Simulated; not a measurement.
# What other settings do to the phonons of BaCS3 (built on the sites of a database entry of BaCO3), part 3 of 3

Wanted: the effect of changed and faulty phonon settings on BaCS3 (built on the sites of a database entry of BaCO3).

DFT PBEsol, scalar-relativistic, plane waves, PAW.

So far, highest frequency on the path or at a solved wavevector (cm⁻¹): step 3 (the dispersion) 943; step 4 (test: SCF threshold 1e-05 eV) 943.

The structure was built from a prototype and need not be the compound's stable phase.

### Step 5. Test: spin polarisation on

The change under test: spin polarisation on. A non-magnetic cell should fall back to the same result. Against the base run the input also has no typed dielectric and Born tensors, no q mesh and Gaussian smearing of 0.05 eV.

Input file input.yaml:

```yaml
crystal:
  lattice:
    - [3.2391003176, 1.8700954403, 3.0470884048]
    - [-3.2391003176, 1.8700954403, 3.0470884048]
    - [0.0, -3.7401908806, 3.0470884048]
  atoms:
    - { symbol: Ba, position: [0.1057154144, 0.1057154144, 0.1057154144], spin: 1.0 }
    - { symbol: C, position: [0.4513926755, 0.4513926755, 0.4513926755] }
    - { symbol: S, position: [0.1386536028, 0.5961196436, 0.5961196436] }
    - { symbol: S, position: [0.5961196436, 0.1386536028, 0.5961196436] }
    - { symbol: S, position: [0.5961196436, 0.5961196436, 0.1386536028] }
kpoints:
  mp_grid: { grid: [6, 6, 6] }
hamiltonian:
  xc: pbesol
scf:
  occupations: { method: gaussian, width: 0.05 }
output:
  eigenvalues: true
  populations: true
magnetization:
  spin_polarized: true
phonons:
  method: dfpt
```

Run with:

```sh
dft run input.yaml --threads 8 --pin off --max-ram 14336MiB --backend cpu --events-out ev --progress --plain --runs-dir out
```

Numbers of over 12 decimals in the logs are rounded to 6 here.

What it wrote:

```text
[...]
Crystal: 5 atoms, lattice volume = 110.745 Å³
Basis set: ecut = 420 eV, 2165 PW (Γ), exchange–correlation on 72×72×72 points (8 copies of the dense FFT grid, shifted against one another)
Bands: 22, of which v1, the nominal top of the filled ones, is band 16 counted from 1 (15 counted from 0)
Symmetry: 6 space group operations
[...]
k-points: 32 of 216 (time reversal used)
[...]
Starting moments: Σ|m| = 1 μB on 1 of 5 sites
[...]
SCF 1 converged in 13 iterations: F = -8767.744773 eV  dr2 = 1.46e-10
[...]
Bands: 21, of which v1, the nominal top of the filled ones, is band 16 counted from 1 (15 counted from 0)
k-points: 112 of 216 (irreducible under 1 space group operation, time reversal used)
[...]
Stability of the state it starts from, as read at its close in the collinear treatment: not read negative (Ritz values of 1 − χ₀K, real part plus size of imaginary part, from 0.82 to 0.97, by its mixing steps under the symmetry group of the SCF that read it); its run was given moments
iter 1 solved again at ethr=1.69e-6 eV; its pass at ethr=3.10e-3 eV (dr2=5.41e-4 eV) is discarded
SCF iter   1: F=—  HF=-8767.744770 eV  |F-HF|=—  |Δ(HF+E_count)|=         —  Δρ=3.00e-6 (↑3.00e-6 ↓3.00e-6)  dr2=4.42e-8  dr2_m=0.00e0  M=0.000 μB ∫|m|=0.000 μB  β_m=0.30  ethr=1.69e-6  ⟨swp⟩=2.7  Hψ=20004  notcnv=0
eigensolver tolerance schedule: the retry pair's looser diagonalisation over-reported the residual by 12230.91 of it (diagonalisation noise at an unbounded share of the residual, at the tolerance the schedule requests for it); recorded, not acted on — ethr = c·dr2/N_el stays at c = 1.0e-1
[...]
spin=Collinear: Resta preconditioning applied to the charge; magnetization (m = ρ↑ − ρ↓) channel mixes plain (no charge-response kernel on spin).
SCF iter   2: F=—  HF=-8767.744773 eV  |F-HF|=—  |Δ(HF+E_count)|=   2.75e-6  Δρ=1.73e-6 (↑1.73e-6 ↓1.73e-6)  dr2=1.72e-8  dr2_m=0.00e0  M=0.000 μB ∫|m|=0.000 μB  β_m=0.24  ethr=1.38e-10  ⟨swp⟩=3.9  Hψ=5924  notcnv=0
[...]
SCF iter   9: F=-8767.744773 eV  HF=-8767.744773 eV  |F-HF|=5.46e-12  |Δ(HF+E_count)|=  1.82e-12  Δρ=4.17e-8 (↑4.17e-8 ↓4.17e-8)  dr2=8.43e-12  dr2_m=0.00e0  M=0.000 μB ∫|m|=0.000 μB  ethr=1.00e-12  ⟨swp⟩=4.4  Hψ=7942  notcnv=0
SCF 2 converged in 9 iterations: F = -8767.744773 eV  dr2 = 8.43e-12
[...]
SCF converged after 9 iterations
Magnetization: 0.0000 μB (16.0000 up, 16.0000 down)
Absolute magnetization: 0.0000 μB (∫|ρ↑−ρ↓|)
[...]
Per-site moments (μB) at R_I (Å): [(0.0, 1.303470), (0.0, 0.706398), (0.0, 0.706398), (0.0, 0.706398), (0.0, 0.706398)]
Free energy (F): -8767.744773 eV
[...]
Internal energy: -8767.744773 eV  (E = F + TS)
E sigma→0 (E₀):  -8767.744773 eV
Fermi energy:    7.083571 eV
[...]
--- Band table (eV; the first three rows and the last of 224) ---
  k-point 0 ↑: bands = [... 12 lower, 4.3965, 5.7166, 5.7166, 5.9799, 8.1980, 9.1461, 9.1461, 9.2093, ... 1 higher]
  k-point 1 ↑: bands = [... 12 lower, 4.4656, 5.4588, 5.5089, 5.8011, 8.2092, 9.3047, 9.5209, 9.5866, ... 1 higher]
  k-point 2 ↑: bands = [... 12 lower, 4.3327, 5.2011, 5.2073, 5.4512, 8.3919, 9.7316, 10.3059, 10.5838, ... 1 higher]
  k-point 111 ↓: bands = [... 12 lower, 4.8288, 6.2056, 6.2056, 6.7381, 7.4291, 9.3914, 10.9079, 10.9079, ... 1 higher]
[...]
ASR residual: 1.865e-4 → 0.000e0 eV/Å²; symmetrization residual: 2.084e-6 eV/Å²
  ASR residual per site (eV/Å²): 1.03e-5 1.86e-4 6.35e-5 6.35e-5 7.20e-5
[...]
non-analytic LO–TO correction: not included (Born effective charges unavailable; polar crystals: no LO–TO splitting at Γ)
--- Löwdin populations: 5 sites ---
  site symbol       q [e]    m [muB]
     0     Ba      8.3552     0.0000
     1      C      4.3144     0.0000
     2      S      6.2878     0.0000
     3      S      6.2878     0.0000
     4      S      6.2878     0.0000
  spilling = 0.014598 (of n_electrons = 32.000000)
```

Run time: 79 s. Hardware: 8 threads of Arm Neoverse N1, shared host; peak memory 1.8 GiB.

This step gave:

* gap on the k-mesh: 0.6910 eV
* gap by spin: 0.6910, 0.6910 eV
* sum-rule residual before enforcement: 1.86e-4 eV/Å²
* lowest optical zone-centre mode: 54.47 cm⁻¹

Without the LO-TO term. Patterns of degenerate modes are one choice out of their space. The modes at Γ (shares of kinetic energy by element, %):

```
mode  frequency (cm⁻¹)  symmetry  Ba %  C %  S %
   1               0.0  acoustic    56    5   39
   2               0.0  acoustic    56    5   39
   3               0.0  acoustic    56    5   39
   4              54.5        A1    44    5   51
   5             107.6         E    35    6   58
   6             107.6         E    35    6   58
   7             123.2         E     8    2   90
   8             123.2         E     8    2   90
   9             129.5        A2     0    0  100
  10             300.9         E     1    4   95
  11             300.9         E     1    4   95
  12             489.3        A1     0   72   28
  13             524.5        A1     0   19   81
  14             906.2         E     0   83   17
  15             906.2         E     0   83   17
```

With spin polarisation on the modes at Γ move by less than 0.1 cm⁻¹.

### Step 6. Results

```
highest optical mode at the zone centre (no LO-TO term), base                   : 906 cm⁻¹
lowest optical zone-centre mode, base                                           : 54.5 cm⁻¹
highest optical mode at the zone centre (no LO-TO term), SCF threshold 1e-05 eV : 906 cm⁻¹
lowest optical zone-centre mode, SCF threshold 1e-05 eV                         : 54.5 cm⁻¹
highest optical mode at the zone centre (no LO-TO term), spin polarisation on   : 906 cm⁻¹
lowest optical zone-centre mode, spin polarisation on                           : 54.5 cm⁻¹
```

In words: With SCF threshold 1e-05 eV the modes on the same q mesh, paired by rank, move by less than 0.1 cm⁻¹. With spin polarisation on the modes at Γ move by less than 0.1 cm⁻¹. The base run itself has imaginary modes: it ran to its end, but the structure is not a minimum. With the field response the log warns that the k mesh is coarse for the force constants too, so the frequencies may not be converged. The program warns that the interpolation holds no quadrupole term, so branches close to Γ can be off in this crystal. Spin-orbit coupling is left out, which can matter for the heavy elements here. The starting cell was built on a prototype and not taken from a measurement, so the phase need not exist. These are harmonic frequencies at zero temperature: anharmonic shifts, linewidths and thermal expansion are left out.

[Logs are printed without paths, hosts, clocks, repeated set-up lines and the standing remarks that a program may print on its own settings, such as how far it seeks lower states.]

[Hosts, paths, dates, database ids (printed as entryN), source tags and the programs' standing remarks are cut or masked in the printed files.]
